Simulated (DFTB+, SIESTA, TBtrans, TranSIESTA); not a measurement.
**Green-function transport: Li chain with one bond drawn out by 0.8 Å**

A study of how the conductance of Li chain with one bond drawn out by 0.8 Å changes with the level of theory. The current runs along the third cell vector; the first and last atoms are layers of the leads.

Program: SIESTA 5.4.2, TranSIESTA 5.4.2, TBtrans 5.4.2, DFTB+ 25.1 and DFTB+ 25.1, with a numpy script. Level of theory: PBE, numerical atomic orbitals (DZP), PseudoDojo norm-conserving files converted to PSML; other levels are named step by step, in the first sound run; inputs show where later runs differ. Results are calculated unless marked as measured.

### Step 1. Starting point

The cell holds 10 atoms: 10 Li. Its edges and angles: a = 9.000 Å, b = 9.000 Å, c = 30.300 Å, α = 90.0°, β = 90.0°, γ = 90.0°. Regions: left electrode layer, 3 atoms (3 Li); scattering region, 4 atoms (4 Li); right electrode layer, 3 atoms (3 Li). Vacuum lies along a and b. The structure's axis is c.

Structure file:

```
Li
1.0
     9.00000    0.00000    0.00000
     0.00000    9.00000    0.00000
     0.00000    0.00000   30.30000
Li
10
Direct
  0.50000 0.50000 0.04868
  0.50000 0.50000 0.14604
  0.50000 0.50000 0.24340
  0.50000 0.50000 0.34076
  0.50000 0.50000 0.43812
  0.50000 0.50000 0.56188
  0.50000 0.50000 0.65924
  0.50000 0.50000 0.75660
  0.50000 0.50000 0.85396
  0.50000 0.50000 0.95132
```

### Step 2. Bulk run of the lead

First the electrode alone: a periodic run of one principal layer, saved for the self-energies. Its Fermi level is the reference for all that follows.

File ELEC.fdf:

```
SystemLabel ELEC
NumberOfAtoms 3
NumberOfSpecies 1
%block ChemicalSpeciesLabel
  1 3 Li
%endblock ChemicalSpeciesLabel
LatticeConstant 1.0 Ang
%block LatticeVectors
  9.000000 0.000000 0.000000
  0.000000 9.000000 0.000000
  0.000000 0.000000 8.850000
%endblock LatticeVectors
AtomicCoordinatesFormat Ang
%block AtomicCoordinatesAndAtomicSpecies
  4.500000 4.500000 1.475000 1
  4.500000 4.500000 4.425000 1
  4.500000 4.500000 7.375000 1
%endblock AtomicCoordinatesAndAtomicSpecies
XC.Functional GGA
XC.Authors PBE
PAO.BasisSize DZP
PAO.EnergyShift 0.01 Ry
PAO.SplitNorm 0.15
Mesh.Cutoff 300 Ry
ElectronicTemperature 300 K
Spin non-polarized
MaxSCFIterations 200
SCF.MustConverge true
SCF.DM.Tolerance 0.0001
SCF.H.Tolerance 0.001 eV
SCF.Mixer.Method Pulay
SCF.Mixer.Weight 0.1
SCF.Mixer.History 10
WriteMullikenPop 1
PAO.Polarization.NonPerturbative true
%block kgrid.MonkhorstPack
  1 0 0 0.0
  0 1 0 0.0
  0 0 34 0.0
%endblock kgrid.MonkhorstPack
Diag.ParallelOverK true
TS.HS.Save true
```

On the command line:

```sh
OMP_NUM_THREADS=1 siesta ELEC.fdf > dzp.lead.out
```

The log of the run:

```text
[set-up: chosen lines alone; mixer, timer, moment and ruler lines and repeats of a warning are left out throughout]
                           *  WELCOME TO SIESTA  *
reinit: Reading from file ELEC.fdf
reinit: System Label: ELEC
Semicore shell(s) with  2 electrons included in the valence for Li
%block PAO.Basis                 # Define Basis set
# WARNING: This information might be incomplete!
Li                    3                    # Species label, number of l-shells
 n=1   0   1                         # n, l, Nzeta
   2.447
   1.000
 n=2   0   2                         # n, l, Nzeta
   8.986      6.783
   1.000      1.000
 n=2   1   1                         # n, l, Nzeta
   8.986
   1.000
%endblock PAO.Basis
siesta: System type = bulk
initatomlists: Number of atoms, orbitals, and projectors:      3    18    24
redata: Spin configuration                          = none
redata: Mesh Cutoff                                 =   300.0000 Ry
redata: Max. number of SCF Iter                     =      200
Total number of electrons:     9.000000
siesta: k-grid: Number of k-points = 18
Attempting to read DM from file... Failed...
InitMesh: MESH = 96 x 96 x 96 = 884736
InitMesh: Mesh cutoff (required, used) =   300.000   314.456 Ry
[...]
iscf     Eharris(eV)        E_KS(eV)     FreeEng(eV)     dDmax    Ef(eV) dHmax(eV)
   scf:    1     -584.831377     -584.169948     -584.174345  0.687006 -3.631096  0.325367
   scf:    2     -584.170053     -584.170001     -584.174397  0.000983 -3.605451  0.290753
   scf:    3     -584.170430     -584.170219     -584.174610  0.008578 -3.385105  0.006179
   scf:    4     -584.170216     -584.170217     -584.174611  0.000112 -3.385257  0.001193
   scf:    5     -584.170218     -584.170218     -584.174611  0.000023 -3.384618  0.000297
SCF Convergence by DM+H criterion
max |DM_out - DM_in|         :     0.0000228471
max |H_out - H_in|      (eV) :     0.0002968971
SCF cycle converged after 5 iterations
[...]
siesta: E_KS(eV) =             -584.1702
[...]
Max    0.000000    constrained
[...]
siesta: Final energy (eV):
siesta:  Band Struct. =    -320.157019
siesta:       Kinetic =     422.618646
siesta:       Hartree =     266.096649
siesta:         Edftu =       0.000000
siesta:       Eso     =       0.000000
siesta:    Ext. field =       0.000000
siesta:         Exch. =    -125.861397
siesta:         Corr. =      -6.284397
siesta:     Bulk bias =       0.000000
siesta:   Exch.-corr. =    -132.145794
siesta:  Ion-electron =   -1105.179674
siesta:       Ion-ion =     -35.560045
siesta:       Ekinion =       0.000000
siesta: D3 dispersion =       0.000000
siesta:         Total =    -584.170218
siesta:         Fermi =      -3.384618
[...]
WARNING: BASIS_ENTHALPY and BASIS_HARRIS_ENTHALPY files are deprecated. They will be removed in future releases.
[...]
Mulliken Atomic Populations:
Atom #   charge [q] valence [e]  Species
     1    -0.000000    3.000000  Li
     2    -0.000000    3.000000  Li
     3     0.000000    3.000000  Li
--------------------
 Total    -0.000000
[...]
InitMesh               1       0.078       0.078     0.85
[...]
Job completed
Job completed
```

Run time: 9.8 s. Hardware: 1 MPI rank of Intel Xeon 6975P-C (Granite Rapids), shared host; peak memory 0.28 GiB.

Numbers from this step:

| Item | Value |
| --- | --- |
| free energy | -584.1746 eV |
| Fermi energy | -3.385 eV |
| orbitals | 18 |
| largest coupling past the next principal layer | 0 eV |

SIESTA lists orbital radii in bohr. The longest on the lead's atoms, 8.99 bohr, is 4.76 Å, so two such orbitals overlap up to 9.51 Å; the nearest atoms of layers two apart are 11.80 Å apart. The projectors of the pseudopotentials let the Hamiltonian reach a little farther than the overlap.

The open system couples each principal layer to its neighbours alone. The stored Hamiltonian has no element past the next layer.

### Step 3. Self-consistent junction, 0 V, case PBE, DZP

This step: PBE, numerical atomic orbitals (DZP), PseudoDojo norm-conserving files converted to PSML; open system by non-equilibrium Green functions (TranSIESTA 5.4.2).

Now the junction itself. A periodic cycle gives a start, then the density is found from Green functions with open boundaries, summed on a complex contour that starts below the deepest valence shell.

File DEV.fdf:

```
SystemLabel DEV
NumberOfAtoms 10
NumberOfSpecies 1
%block ChemicalSpeciesLabel
  1 3 Li
%endblock ChemicalSpeciesLabel
LatticeConstant 1.0 Ang
%block LatticeVectors
  9.000000 0.000000 0.000000
  0.000000 9.000000 0.000000
  0.000000 0.000000 30.300000
%endblock LatticeVectors
AtomicCoordinatesFormat Ang
%block AtomicCoordinatesAndAtomicSpecies
  4.500000 4.500000 1.475000 1
  4.500000 4.500000 4.425000 1
  4.500000 4.500000 7.375000 1
  4.500000 4.500000 10.325000 1
  4.500000 4.500000 13.275000 1
  4.500000 4.500000 17.025000 1
  4.500000 4.500000 19.975000 1
  4.500000 4.500000 22.925000 1
  4.500000 4.500000 25.875000 1
  4.500000 4.500000 28.825000 1
%endblock AtomicCoordinatesAndAtomicSpecies
XC.Functional GGA
XC.Authors PBE
PAO.BasisSize DZP
PAO.EnergyShift 0.01 Ry
PAO.SplitNorm 0.15
Mesh.Cutoff 300 Ry
ElectronicTemperature 300 K
Spin non-polarized
MaxSCFIterations 200
SCF.MustConverge true
SCF.DM.Tolerance 0.002
SCF.H.Tolerance 0.03 eV
TS.SCF.DM.Tolerance 0.0001
TS.SCF.H.Tolerance 2.205e-04 Ry
SCF.Mixer.Method Pulay
SCF.Mixer.Weight 0.1
SCF.Mixer.History 10
WriteMullikenPop 1
PAO.Polarization.NonPerturbative true
%block kgrid.MonkhorstPack
  1 0 0 0.0
  0 1 0 0.0
  0 0 5 0.0
%endblock kgrid.MonkhorstPack
%block TS.Elecs
  Left
  Right
%endblock TS.Elecs
%block TS.Elec.Left
  HS ELEC.TSHS
  chemical-potential Left
  semi-inf-direction -A3
  electrode-position 1
  bulk true
  Eta 0.0001 eV
  Out-of-core true
  tbt.Out-of-core false
%endblock TS.Elec.Left
%block TS.Elec.Right
  HS ELEC.TSHS
  chemical-potential Right
  semi-inf-direction +A3
  electrode-position end -1
  bulk true
  Eta 0.0001 eV
  Out-of-core true
  tbt.Out-of-core false
%endblock TS.Elec.Right
%block TS.ChemPots
  Left
  Right
%endblock TS.ChemPots
%block TS.ChemPot.Left
  mu V/2
  contour.eq
    begin
      C-Left
      T-Left
    end
%endblock TS.ChemPot.Left
%block TS.Contour.C-Left
  part circle
  from -70.0 eV + V/2 to -10 kT + V/2
  points 40
  method g-legendre
%endblock TS.Contour.C-Left
%block TS.Contour.T-Left
  part tail
  from prev to inf
  points 10
  method g-fermi
%endblock TS.Contour.T-Left
%block TS.ChemPot.Right
  mu -V/2
  contour.eq
    begin
      C-Right
      T-Right
    end
%endblock TS.ChemPot.Right
%block TS.Contour.C-Right
  part circle
  from -70.0 eV - V/2 to -10 kT - V/2
  points 40
  method g-legendre
%endblock TS.Contour.C-Right
%block TS.Contour.T-Right
  part tail
  from prev to inf
  points 10
  method g-fermi
%endblock TS.Contour.T-Right
TS.Elecs.Neglect.Principal true
TS.Contours.Eq.Pole 2.5 eV
%block TS.Contours.nEq
  neq
%endblock TS.Contours.nEq
%block TS.Contour.nEq.neq
  part line
  from -|V|/2 - 5 kT to |V|/2 + 5 kT
  delta 0.02 eV
  method mid-rule
%endblock TS.Contour.nEq.neq
Diag.ParallelOverK true
SaveElectrostaticPotential true
DM.UseSaveDM true
SolutionMethod transiesta
TS.Voltage 0 eV
TS.SCF.dQ.Converge false
TS.Contours.nEq.Eta 0.005 eV
```

On the command line:

```sh
OMP_NUM_THREADS=1 siesta DEV.fdf > dzp.scf0.out
```

The log of the run:

```text
[set-up: chosen lines alone; mixer, timer, moment and ruler lines and repeats of a warning are left out throughout]
                           *  WELCOME TO SIESTA  *
reinit: Reading from file DEV.fdf
reinit: System Label: DEV
Semicore shell(s) with  2 electrons included in the valence for Li
# WARNING: This information might be incomplete!
siesta: System type = bulk
initatomlists: Number of atoms, orbitals, and projectors:     10    60    80
redata: Spin configuration                          = none
redata: Mesh Cutoff                                 =   300.0000 Ry
redata: Max. number of SCF Iter                     =      200
Total number of electrons:    30.000000
siesta: k-grid: Number of k-points = 3
ts: Voltage                                         =    0.0000 Volts
ts: Electronic temperature                          =  300.000000 K
ts: Solution method                                 =    BTD
ts:           >> Electrodes <<
ts: >> Left
ts:   Semi-infinite direction for electrode         = negative wrt. E3
ts:   Chemical shift                                =    0.000000 eV
ts:   Electronic temperature                        =  300.000000 K
ts:   Bulk H, S in electrode region                 =    T
ts: >> Right
ts:   Semi-infinite direction for electrode         = positive wrt. E3
ts:   Chemical shift                                =    0.000000 eV
ts:   Electronic temperature                        =  300.000000 K
ts:   Bulk H, S in electrode region                 =    T
ts:            >> Residual contour <<
ts:    Number of poles                              =   16
ts:          >> Equilibrium contour <<
 Left principal cell is perfect!
 Right principal cell is perfect!
Attempting to read DM, EDM from TSDE file... Failed...
Attempting to read DM from file... Failed...
transiesta: Initialization run using siesta
InitMesh: MESH = 96 x 96 x 320 = 2949120
InitMesh: Mesh cutoff (required, used) =   300.000   308.260 Ry
[...]
iscf     Eharris(eV)        E_KS(eV)     FreeEng(eV)     dDmax    Ef(eV) dHmax(eV)
   scf:    1    -1948.268920    -1946.644292    -1946.651400  0.689686 -3.574854  3.282752
   scf:    2    -1946.667284    -1946.957823    -1946.967453  0.065790 -3.665933  1.906902
   scf:    3    -1947.093142    -1947.048286    -1947.058429  0.009924 -3.615958  0.842457
   scf:    4    -1947.110408    -1947.091720    -1947.104014  0.020577 -3.559282  0.277188
   scf:    5    -1947.095849    -1947.094837    -1947.107621  0.007087 -3.527954  0.198823
   scf:    6    -1947.087156    -1947.092069    -1947.105143  0.009230 -3.438953  0.157929
   scf:    7    -1947.096894    -1947.095530    -1947.108159  0.006899 -3.425326  0.029016
   scf:    8    -1947.095197    -1947.095431    -1947.108197  0.001371 -3.413922  0.029304
SCF Convergence by DM+H criterion
max |DM_out - DM_in|         :     0.0013709104
max |H_out - H_in|      (eV) :     0.0293043192
SCF cycle converged after 8 iterations
[...]
*  WELCOME TO TRANSIESTA  *
[...]
transiesta: Charge distribution, target =     30.00000
Total charge                  [Q]  :     30.00000
Device                        [D]  :     11.49061
Left                          [E1] :     8.48986
Left                 / device [C1] :     0.50536
Right                         [E2] :     8.48986
Right                / device [C2] :     0.50536
Other                         [O]  :      0.51896
Excess charge                [dQ]  :  3.55271E-15
ts-q:         D        E1        C1        E2        C2         dQ
ts-q:    11.560     8.490     0.507     8.490     0.507  0.727E-01
[...]
iscf     Eharris(eV)        E_KS(eV)     FreeEng(eV)     dDmax    Ef(eV) dHmax(eV)
ts-scf:    1    -2032.268396    -2031.978516    -2031.978516  0.014769 -3.413922  0.321950
ts-q:    11.474     8.490     0.501     8.490     0.501 -0.252E-01
ts-scf:    2    -2031.269092    -2031.634954    -2031.634954  0.009498 -3.413922  0.247017
ts-q:    11.509     8.490     0.502     8.490     0.502  0.131E-01
ts-scf:    3    -2031.902897    -2031.768699    -2031.768699  0.003550 -3.413922  0.034476
ts-q:    11.505     8.490     0.501     8.490     0.501  0.671E-02
ts-scf:    4    -2031.717895    -2031.743526    -2031.743526  0.001525 -3.413922  0.001632
ts-q:    11.505     8.490     0.502     8.490     0.502  0.711E-02
ts-scf:    5    -2031.745848    -2031.744675    -2031.744675  0.000183 -3.413922  0.002035
ts-q:    11.504     8.490     0.502     8.490     0.502  0.575E-02
ts-scf:    6    -2031.732660    -2031.738715    -2031.738715  0.000264 -3.413922  0.012359
ts-q:    11.505     8.490     0.502     8.490     0.502  0.701E-02
ts-scf:    7    -2031.747349    -2031.742995    -2031.742995  0.000191 -3.413922  0.000532
ts-q:    11.505     8.490     0.502     8.490     0.502  0.706E-02
ts-scf:    8    -2031.743522    -2031.743257    -2031.743257  0.000007 -3.413922  0.000073
SCF Convergence by DM+H criterion
max |DM_out - DM_in|         :     0.0000072131
max |H_out - H_in|      (eV) :     0.0000731646
     Q(TS) - Q(dev)          :     0.0070603294
SCF cycle converged after 8 iterations
[...]
siesta: E_KS(eV) =            -1947.1585
[...]
Max    0.206687    constrained
[...]
Max    0.206687    constrained
[...]
transiesta: Charge distribution, target =     30.00000
Total charge                  [Q]  :     30.00706
Device                        [D]  :     11.50508
Left                          [E1] :     8.48986
Left                 / device [C1] :     0.50165
Right                         [E2] :     8.48986
Right                / device [C2] :     0.50165
Other                         [O]  :      0.51896
Excess charge                [dQ]  :  7.06033E-03
[...]
siesta: Final energy (eV):
siesta:  Band Struct. =   -1069.036669
siesta:       Kinetic =    1407.420416
siesta:       Hartree =     880.563040
siesta:         Edftu =       0.000000
siesta:       Eso     =       0.000000
siesta:    Ext. field =       0.000000
siesta:         Exch. =    -419.181100
siesta:         Corr. =     -20.913184
siesta:     Bulk bias =       0.000000
siesta:   Exch.-corr. =    -440.094285
siesta:  Ion-electron =   -3672.119449
siesta:       Ion-ion =    -122.928220
siesta:       Ekinion =       0.000000
siesta: D3 dispersion =       0.000000
siesta:         Total =   -1947.158497
ts:         E-dN  =       0.000000
ts:     Band Stru =    -430.083237
ts:       Kinetic =     562.673333
ts:      Ion-elec =   -2911.957126
ts:         Total =   -2031.743257
siesta:         Fermi =      -3.413922
siesta: Atomic forces (eV/Ang):
siesta:      1   -0.000000   -0.000000   -0.019008
siesta:      2    0.000000    0.000000    0.028925
siesta:      3    0.000000   -0.000000   -0.023096
siesta:      4   -0.000000   -0.000000    0.033549
siesta:      5   -0.000000    0.000000    0.206687
siesta:      6   -0.000000    0.000000   -0.206687
siesta:      7    0.000000    0.000000   -0.033549
siesta:      8    0.000000    0.000000    0.023096
siesta:      9   -0.000000    0.000000   -0.028925
siesta:     10    0.000000    0.000000    0.019008
siesta: ----------------------------------------
siesta:    Tot    0.000000    0.000000    0.000000
[...]
WARNING: BASIS_ENTHALPY and BASIS_HARRIS_ENTHALPY files are deprecated. They will be removed in future releases.
[...]
Mulliken Atomic Populations:
Atom #   charge [q] valence [e]  Species
     1    -0.000558    3.000558  Li
     2    -0.001666    3.001666  Li
     3     0.002059    2.997941  Li
     4     0.019898    2.980102  Li
     5    -0.023264    3.023264  Li
     6    -0.023264    3.023264  Li
     7     0.019898    2.980102  Li
     8     0.002059    2.997941  Li
     9    -0.001666    3.001666  Li
    10    -0.000558    3.000558  Li
--------------------
 Total    -0.007060
dhscf: Vacuum level (max, mean) =   -0.101079   -0.133352 eV
[...]
InitMesh               1       0.069       0.069     0.13
[...]
Job completed
Job completed
```

Run time: 55 s. Hardware: 1 MPI rank; peak memory 0.56 GiB.

This step gave:

* orbitals: 60
* excess charge of the open region: 0.00706 e

The open region is not held to a fixed charge; it ends 0.0071 electron over neutrality, which is small.

[end of part 1 of 3]

[Logs are printed without paths, hosts, clocks, repeated set-up lines and the standing remarks that a program may print on its own settings, such as how far it seeks lower states.]

[Hosts, paths, dates, database ids (printed as entryN), source tags and the programs' standing remarks are cut or masked in the printed files.]

[The hand estimate by Mott's formula is printed only where it lies within 25 % of the full integral.]
